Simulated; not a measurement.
# The stack of 1T-PbSeTe under 1T-ZrS2, shifted by a third of the diagonal under a gate, part 3 of 3

Aim: charge, voltage and capacitance of the stack of 1T-PbSeTe under 1T-ZrS2, shifted by a third of the diagonal in a field-effect set-up.

Plane-wave DFT, PBE-D3(BJ), built-in PAW.

So far. Step 6 (Gated layer, added electrons 2×10¹³ per cm²): Against the uncharged case this takes +1.99 V.

### 7. Gated layer, added electrons -2×10¹³ per cm²

Input file input.yaml:

```yaml
crystal:
  lattice:
    - [3.7249397932, 0.0, 0.0]
    - [-1.8624698966, 3.2258924885, 0.0]
    - [0.0, 0.0, 49.1564533943]
  atoms:
    - { symbol: Te, position: [0.6666666667, 0.3333333333, 0.3987268944] }
    - { symbol: Pb, position: [0.0, 0.0, 0.4495072821] }
    - { symbol: Se, position: [0.3333333333, 0.6666666667, 0.4849205203] }
    - { symbol: S, position: [0.0, 0.0, 0.5434547625] }
    - { symbol: Zr, position: [0.3333333333, 0.6666666667, 0.5723452037] }
    - { symbol: S, position: [0.6666666667, 0.3333333333, 0.6012731056] }
  periodic: [true, true, false]
  symmetry: { detect: true }
total_charge: 0.024033
kpoints:
  mp_grid: { grid: [48, 48, 1] }
  band_path:
    path: [[0, 0, 0], [0.5, 0, 0], [0.33333333, 0.33333333, 0], [0, 0, 0]]
    npoints: 16
hamiltonian:
  xc: pbe
  dispersion: d3bj
scf:
  occupations: { method: fermi_dirac, width: 0.02585 }
  convergence: { dr2_threshold: 1.0e-10 }
output:
  forces: true
  eigenvalues: true
  write_potential: true
  write_density: true
  volumetric_format: npy
external_charges:
  - { charge: 0, barrier: 10, axis: 3, height: 34.056, sigma: 0.25 }
  - { charge: -0.024033, axis: 3, height: 35.556, sigma: 0.5 }
```

Launch:

```bash
$ dft run input.yaml --threads 8 --pin off --max-ram 12288MiB --backend cpu --events-out ev --progress --plain --runs-dir out
```

Numbers of over 12 decimals in the logs are rounded to 6 here.

Output:

```text
[...]
Crystal: 6 atoms, lattice volume = 590.676 Å³
Basis set: ecut = 420 eV, 11613 PW (Γ), exchange–correlation on 50×50×720 points (8 copies of the dense FFT grid, shifted against one another)
Bands: 42, of which v1, the nominal top of the filled ones, is band 35 counted from 1 (34 counted from 0)
Symmetry: 6 space group operations
[...]
k-points: 217 of 2304 (time reversal used)
[...]
--- Band table (eV; the first three rows and the last of 217) ---
  k-point 0: bands = [... 31 lower, -6.4631, -6.4631, -5.8692, -5.3768, -5.3768, -4.9895, -4.9895, -4.3127, ... 3 higher]
  k-point 1: bands = [... 31 lower, -6.5002, -6.4700, -5.8602, -5.3669, -5.3602, -5.0265, -4.9977, -4.3056, ... 3 higher]
  k-point 2: bands = [... 31 lower, -6.5973, -6.4906, -5.8471, -5.3422, -5.3124, -5.1269, -5.0219, -4.2848, ... 3 higher]
  k-point 216: bands = [... 31 lower, -8.7174, -8.6836, -8.1180, -7.5372, -7.0612, -4.7772, -3.9451, -3.8981, ... 3 higher]
[key lines of the parts left out:]
SCF converged after 16 iterations
Free energy (F): -30349.505138 eV
Fermi energy:    -6.391671 eV
```

The job ended after 2.2 min (8 threads of Arm Neoverse V2, shared host; peak memory 4 GiB).

Against the uncharged case this takes -2.03 V.

### 8. Gated layer, added electrons 6×10¹³ per cm²

input.yaml: that of step 7 with these lines changed.

```diff
@@ -14,3 +14,3 @@
   symmetry: { detect: true }
-total_charge: 0.024033
+total_charge: -0.072098
 kpoints:
@@ -29,2 +29,3 @@
   eigenvalues: true
+  dos: { projected: true, e_range: [-3, 3], de: 0.01 }
   write_potential: true
@@ -32,4 +33,5 @@
   volumetric_format: npy
+  elf: true
 external_charges:
   - { charge: 0, barrier: 10, axis: 3, height: 34.056, sigma: 0.25 }
-  - { charge: -0.024033, axis: 3, height: 35.556, sigma: 0.5 }
+  - { charge: 0.072098, axis: 3, height: 35.556, sigma: 0.5 }
```

Output:

```text
[...]
Crystal: 6 atoms, lattice volume = 590.676 Å³
Basis set: ecut = 420 eV, 11613 PW (Γ), exchange–correlation on 50×50×720 points (8 copies of the dense FFT grid, shifted against one another)
Bands: 43, of which v1, the nominal top of the filled ones, is band 35 counted from 1 (34 counted from 0)
Symmetry: 6 space group operations
[...]
k-points: 217 of 2304 (time reversal used)
[...]
--- Band table (eV; the first three rows and the last of 217) ---
  k-point 0: bands = [... 31 lower, -2.5776, -2.5776, -2.0589, -1.9948, -1.9948, -1.0532, -1.0532, -0.9632, ... 4 higher]
  k-point 1: bands = [... 31 lower, -2.6217, -2.5843, -2.0552, -1.9786, -1.9741, -1.0938, -1.0614, -0.9541, ... 4 higher]
  k-point 2: bands = [... 31 lower, -2.7358, -2.6045, -2.0464, -1.9328, -1.9317, -1.1997, -1.0857, -0.9333, ... 4 higher]
  k-point 216: bands = [... 31 lower, -5.3436, -5.2148, -4.3474, -3.6234, -3.1792, -1.3948, -0.5555, -0.5141, ... 4 higher]
[key lines of the parts left out:]
SCF converged after 15 iterations
Free energy (F): -30349.871610 eV
Fermi energy:    -2.457336 eV
```

Elapsed: 2.2 min, on 8 threads; peak memory 4.1 GiB; 17 min of CPU time.

Running mean over a fixed 2.6 Å (it still follows the layers) of the planar mean; beyond a gate it holds the 10 eV model barrier. Table of electron's electrostatic potential energy less the Fermi level by z:

```
z (Å)  electron's electrostatic potential energy less the Fermi level (eV)
    4                                                                 5.07
    5                                                                 5.07
    6                                                                 5.07
    7                                                                 5.07
    8                                                                 5.07
    9                                                                 5.07
   10                                                                 5.07
   11                                                                 5.07
   12                                                                 5.07
   13                                                                 5.07
   14                                                                 5.07
   15                                                                 5.07
   16                                                                 5.06
   17                                                                 4.86
   18                                                                 2.88
   19                                                                0.681
   20                                                               -0.777
   21                                                                -3.64
   22                                                                -5.48
   23                                                                -5.45
   24                                                                -1.05
   25                                                                 1.22
   26                                                               -0.494
   27                                                                -6.20
   28                                                                -9.04
   29                                                                -7.74
   30                                                                -1.67
   31                                                                 2.34
   32                                                                 3.53
   33                                                                 3.63
   34                                                                 6.33
   35                                                                 9.21
   36                                                                 10.0
   37                                                                 9.86
   38                                                                 9.84
   39                                                                 9.84
   40                                                                 9.84
   41                                                                 9.84
   42                                                                 9.84
   43                                                                 9.84
   44                                                                 9.84
   45                                                                 9.84
```

Against the uncharged case this takes +5.83 V.

### 9. Gated layer, added electrons -6×10¹³ per cm²

input.yaml: that of step 8 with these lines changed.

```diff
@@ -14,3 +14,3 @@
   symmetry: { detect: true }
-total_charge: -0.072098
+total_charge: 0.072098
 kpoints:
@@ -36,2 +36,2 @@
   - { charge: 0, barrier: 10, axis: 3, height: 34.056, sigma: 0.25 }
-  - { charge: 0.072098, axis: 3, height: 35.556, sigma: 0.5 }
+  - { charge: -0.072098, axis: 3, height: 35.556, sigma: 0.5 }
```

Output:

```text
[...]
Crystal: 6 atoms, lattice volume = 590.676 Å³
Basis set: ecut = 420 eV, 11613 PW (Γ), exchange–correlation on 50×50×720 points (8 copies of the dense FFT grid, shifted against one another)
Bands: 42, of which v1, the nominal top of the filled ones, is band 35 counted from 1 (34 counted from 0)
Symmetry: 6 space group operations
[...]
k-points: 217 of 2304 (time reversal used)
[...]
--- Band table (eV; the first three rows and the last of 217) ---
  k-point 0: bands = [... 31 lower, -8.4865, -8.4865, -7.8398, -7.0544, -7.0544, -7.0393, -7.0393, -5.9819, ... 3 higher]
  k-point 1: bands = [... 31 lower, -8.5184, -8.4937, -7.8340, -7.0802, -7.0542, -7.0403, -7.0311, -5.9746, ... 3 higher]
  k-point 2: bands = [... 31 lower, -8.6004, -8.5149, -7.8288, -7.1777, -7.0767, -7.0168, -6.9848, -5.9532, ... 3 higher]
  k-point 216: bands = [... 31 lower, -10.5636, -10.2772, -9.9581, -9.5798, -9.0784, -6.4563, -5.7883, -5.5796, ... 3 higher]
[key lines of the parts left out:]
SCF converged after 17 iterations
Free energy (F): -30349.046170 eV
Fermi energy:    -8.442669 eV
```

Wall time 2.5 min (8 threads); peak memory 4 GiB.

Against the uncharged case this takes -6.13 V.

### 10. The series together

This step: plane-wave DFT, PBE-D3(BJ), built-in PAW; charging by gates.

The potential behind each gate is read from every run and counted from the uncharged case.

Voltage on the gate against the layer's Fermi level, from the uncharged case. Table of gate voltage by added electrons:

```
added electrons (10¹³ per cm²)  gate voltage (V)
                         -6.00             -6.13
                         -2.00             -2.03
                         -0.50            -0.505
                          0.00                 0
                          0.50             0.502
                          2.00              1.99
                          6.00              5.83
```

Charge step over voltage step between neighbouring densities. The total capacitance by added electrons:

```
added electrons (10¹³ per cm²)  total capacitance (µF/cm²)
                         -4.00                        1.56
                         -1.25                        1.57
                         -0.25                        1.59
                          0.25                        1.59
                          1.25                        1.61
                          4.00                        1.67
```

Work function of the face away from the gate. Table of work function of the far face by added electrons:

```
added electrons (1e13 /cm²)  work function of the far face (eV)
                      -6.00                                5.08
                      -2.00                                5.08
                      -0.50                                5.08
                       0.00                                5.08
                       0.50                                5.08
                       2.00                                5.08
                       6.00                                5.07
```

By hand: 10¹³ electrons per cm² are 0.001 e/Å², which by Gauss's law end a field of 0.181 V/Å. At 6×10¹³ holes per cm² the field towards a gate is 1.086 V/Å, which over the 6 Å from the outer atoms would drop 6.51 V; the run needs 6.13 V.

### 11. The same run with other settings

This step: plane-wave DFT, PBE-D3(BJ), built-in PAW.

An input spoilt on purpose, to show how the run answers: it repeats the earlier run at 0.5 × 10¹³ added electrons per cm² with crystal.atoms[0].spin to 2.0, and scf.max_iter set to 50.

input.yaml: that of step 9 with these lines changed.

```diff
@@ -6,3 +6,3 @@
   atoms:
-    - { symbol: Te, position: [0.6666666667, 0.3333333333, 0.3987268944] }
+    - { symbol: Te, position: [0.6666666667, 0.3333333333, 0.3987268944], spin: 2.0 }
     - { symbol: Pb, position: [0.0, 0.0, 0.4495072821] }
@@ -14,3 +14,3 @@
   symmetry: { detect: true }
-total_charge: 0.072098
+total_charge: -0.006008
 kpoints:
@@ -26,2 +26,3 @@
   convergence: { dr2_threshold: 1.0e-10 }
+  max_iter: 50
 output:
@@ -29,3 +30,2 @@
   eigenvalues: true
-  dos: { projected: true, e_range: [-3, 3], de: 0.01 }
   write_potential: true
@@ -33,5 +33,4 @@
   volumetric_format: npy
-  elf: true
 external_charges:
   - { charge: 0, barrier: 10, axis: 3, height: 34.056, sigma: 0.25 }
-  - { charge: -0.072098, axis: 3, height: 35.556, sigma: 0.5 }
+  - { charge: 0.006008, axis: 3, height: 35.556, sigma: 0.5 }
```

Output:

```text
Error: inconsistent input (magnetization.spin_polarized): false but per-atom `spin:`, `per_species`, `initial_magnetization`, `magnetic_field`, or `spin_locking` is set
```

The job ended after 0.02 s (8 threads; peak memory 0.033 GiB).

The input was rejected at the start.

The program's message: “Error: inconsistent input (magnetization.spin_polarized): false but per-atom `spin:`, `per_species`, `initial_magnetization`, `magnetic_field`, or `spin_locking` is set”

The fault put into the input: a moment without spin polarisation.

### 12. A changed input: kpoints.mp_grid.shift = [0.5, 0.5, 0.0]

Another changed input: it repeats the earlier run at 0.5 × 10¹³ added electrons per cm² with kpoints.mp_grid.shift to [0.5, 0.5, 0.0].

input.yaml: that of step 11 with these lines changed.

```diff
@@ -6,3 +6,3 @@
   atoms:
-    - { symbol: Te, position: [0.6666666667, 0.3333333333, 0.3987268944], spin: 2.0 }
+    - { symbol: Te, position: [0.6666666667, 0.3333333333, 0.3987268944] }
     - { symbol: Pb, position: [0.0, 0.0, 0.4495072821] }
@@ -16,3 +16,3 @@
 kpoints:
-  mp_grid: { grid: [48, 48, 1] }
+  mp_grid: { grid: [48, 48, 1], shift: [0.5, 0.5, 0.0] }
   band_path:
@@ -26,3 +26,2 @@
   convergence: { dr2_threshold: 1.0e-10 }
-  max_iter: 50
 output:
```

Output:

```text
Warning: crystal.symmetry: narrowed to the stabiliser of the k-point mesh — unitary ops 6 → 2; excluded 4 operations that carry a point of the 48×48×1 mesh (shift [0.5, 0.5, 0]) off the mesh (the run samples exactly the mesh kpoints.mp_grid names, as under crystal.symmetry.detect: false, and its converged state has the mesh's symmetry, not the crystal's; ε∞, the Born charges and the force constants of a linear response (`dielectric:` by the response, `phonons.method: dfpt`) are averaged over those of the crystal's operations that the state keeps within a tolerance, where `mesh_tensors`, `unaveraged_element` or `gamma_mean_max_change_ev_ang2` stands beside them; [rest of the remark cut]
[...]
Crystal: 6 atoms, lattice volume = 590.676 Å³
Basis set: ecut = 420 eV, 11613 PW (Γ), exchange–correlation on 50×50×720 points (8 copies of the dense FFT grid, shifted against one another)
Bands: 43, of which v1, the nominal top of the filled ones, is band 35 counted from 1 (34 counted from 0)
Symmetry: 2 space group operations
k-points: 600 of 2304 (time reversal used)
[...]
SCF iter   1: F=—  HF=-30350.919239 eV  |F-HF|=—  |Δ(HF+E_count)|=         —  Δρ=1.93e-2  dr2=1.48e1  ethr=3.10e-3  ⟨swp⟩=15.6  Hψ=173838  notcnv=0  defer=1
[...]
SCF iter  15: F=-30349.697169 eV  HF=-30349.697169 eV  |F-HF|=8.80e-10  |Δ(HF+E_count)|=  6.08e-10  Δρ=7.43e-8  dr2=8.67e-11  ethr=1.00e-12  ⟨swp⟩=24.3  Hψ=243872  notcnv=0
SCF 1 converged in 15 iterations: F = -30349.697169 eV  dr2 = 8.67e-11
[...]
SCF converged after 15 iterations
Free energy (F): -30349.697169 eV
[...]
Internal energy: -30349.691654 eV  (E = F + TS)
E sigma→0 (E₀):  -30349.694411 eV
Entropy (-TS):   -0.005516 eV (-0.919 meV/atom)
Fermi energy:    -5.124455 eV
[...]
--- Forces (eV/Å), atoms and charges each counted from 1 ---
  atom   1  Te    -0.00011717     0.00006765    -0.01839319
  atom   2  Pb     0.00012976    -0.00007492     0.04085920
  atom   3  Se    -0.00000551     0.00000318    -0.02136209
  atom   4  S     -0.00000792     0.00000458     0.01612556
  atom   5  Zr    -0.00000014     0.00000008    -0.03232257
  atom   6  S      0.00000097    -0.00000056     0.01515522
  external charge   1     0.00000000     0.00000000     0.00020627
  external charge   2     0.00000000     0.00000000    -0.00027177
  max |Σ_I F_I| component, the external charges' with the atoms': 3.37e-6 eV/Å
--- Band table (eV; the first three rows and the last of 600) ---
  k-point 0: bands = [... 31 lower, -5.2418, -5.2167, -4.6399, -4.3268, -4.3228, -3.7484, -3.7265, -3.2706, ... 4 higher]
  k-point 1: bands = [... 31 lower, -5.3315, -5.2340, -4.6235, -4.3027, -4.2836, -3.8355, -3.7470, -3.2532, ... 4 higher]
  k-point 2: bands = [... 31 lower, -5.4645, -5.2647, -4.6228, -4.2727, -4.2171, -3.9661, -3.7829, -3.2236, ... 4 higher]
  k-point 599: bands = [... 31 lower, -7.0467, -6.8450, -6.5045, -5.6243, -5.0333, -4.6840, -2.7446, -2.6382, ... 4 higher]
```

The job ended after 5.7 min (8 threads; peak memory 8.8 GiB; 45 min of CPU time).

Numbers from this step:

```
energy at zero smearing                                                             : -30349.6944 eV
potential beyond the upper barrier and gate, less the barrier, from the Fermi level : 5.169 eV
```

The electronic bands at the labelled points (eV, zero at the Fermi level):

```
  point  band 32  band 33  band 34  band 35  band 36  band 37  band 38  band 39
      Γ    -0.09    -0.09     0.48     0.79     0.79     1.40     1.40     1.85
halfway    -1.59    -1.08    -0.81     0.29     0.64     0.77     1.91     2.34
      M    -1.92    -1.72    -1.38    -0.50     0.09     0.44     2.38     2.49
halfway    -2.52    -2.04    -1.66    -1.09    -0.24     1.02     2.29     2.36
      K    -2.57    -2.49    -1.81    -1.15    -0.69     1.39     2.24     2.27
halfway    -1.81    -1.30    -1.24    -0.30     0.59     1.26     1.56     2.56
      Γ    -0.09    -0.09     0.48     0.79     0.79     1.40     1.40     1.85
```

```
                                                                                quantity  this run  earlier run  difference
potential beyond the upper barrier and gate, less the barrier, from the Fermi level (eV)     5.169        5.168      5.0e-4
```

Nothing in the table moves by 0.01 in its unit.

### 13. Outcome

- gap with uncharged gates: none
- gate voltage at 6×10¹³ holes per cm²: -6.13 V
- gate voltage at 6×10¹³ electrons per cm²: +5.83 V
- total capacitance near 4×10¹³ holes per cm²: 1.56 µF/cm²

**Reading.** Putting 6×10¹³ holes per cm² on the layer takes -6.13 V on the gate; how far the Fermi level moves against the bands is taken for single layers without spin and with an even electron count alone. Plates 6 Å apart would give 1.48 µF/cm² in vacuum; the computed total runs from 1.6 to 1.67 µF/cm². A value over that of the plates means that the screening charge has its centre outside the outer atoms; a low density of states works the other way. Few carriers sample few k-points, so the slopes at the lowest densities depend on the mesh and on the temperature. The gates are charged sheets behind model barriers, not atoms. The main runs have no spin polarisation; a magnetic state could lie lower and would change these results. Spin-orbit coupling is left out, which matters for the bands of elements this heavy.

[Logs are printed without paths, hosts, clocks, repeated set-up lines and the standing remarks that a program may print on its own settings, such as how far it seeks lower states.]

[Hosts, paths, dates, database ids (printed as entryN), source tags and the programs' standing remarks are cut or masked in the printed files.]

[Maps of the electrostatic potential energy from the program leave out the sawtooth potential of an applied field or a dipole correction, so their vacuum need not be flat; planar profiles and work functions include it.]
